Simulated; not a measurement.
Computed results, one entry a study.

```xyz
9
Lattice="3.698 -2.615 0.000 3.698 2.615 0.000 0.000 0.000 47.585" Properties=species:S:1:pos:R:3 subject="How K(110) screens a field" method="plane-wave DFT, r2SCAN, built-in PAW (and 1 further level or step)" program="unnamed code" settings_of_one_run="cutoff 500 eV, 12×12×1 k-mesh, smearing width 0.1 eV, metal K, face 110, 9 layers" cost="8 runs, 49 min in all on 4 threads of Arm Neoverse V1, shared host (the runs of this entry)" notes="The program’s warnings: xc potential rough in thin density. The atoms are held at bulk positions with the tabulated experimental lattice constant." work_function="2.39 eV" image_plane_upper_face="2.99 Å" induced_electrons_on_the_upper_face_over_eps_0e="-0.989" equivalent_conductor_thickness_p_eps_0ae="35.4 Å" inner_field_over_outer_field="-1.3e-4"
K     0.000    0.000    9.000
K     3.698    0.000   12.698
K     0.000    0.000   16.396
K     3.698    0.000   20.095
K     0.000    0.000   23.793
K     3.698    0.000   27.491
K     0.000    0.000   31.189
K     3.698    0.000   34.887
K     0.000    0.000   38.585
```

[Logs are printed without paths, hosts, clocks, repeated set-up lines and the standing remarks that a program may print on its own settings, such as how far it seeks lower states.]

[Hosts, paths, dates, database ids (printed as entryN), source tags and the programs' standing remarks are cut or masked in the printed files.]

[Maps of the electrostatic potential energy from the program leave out the sawtooth potential of an applied field or a dipole correction, so their vacuum need not be flat; planar profiles and work functions include it.]
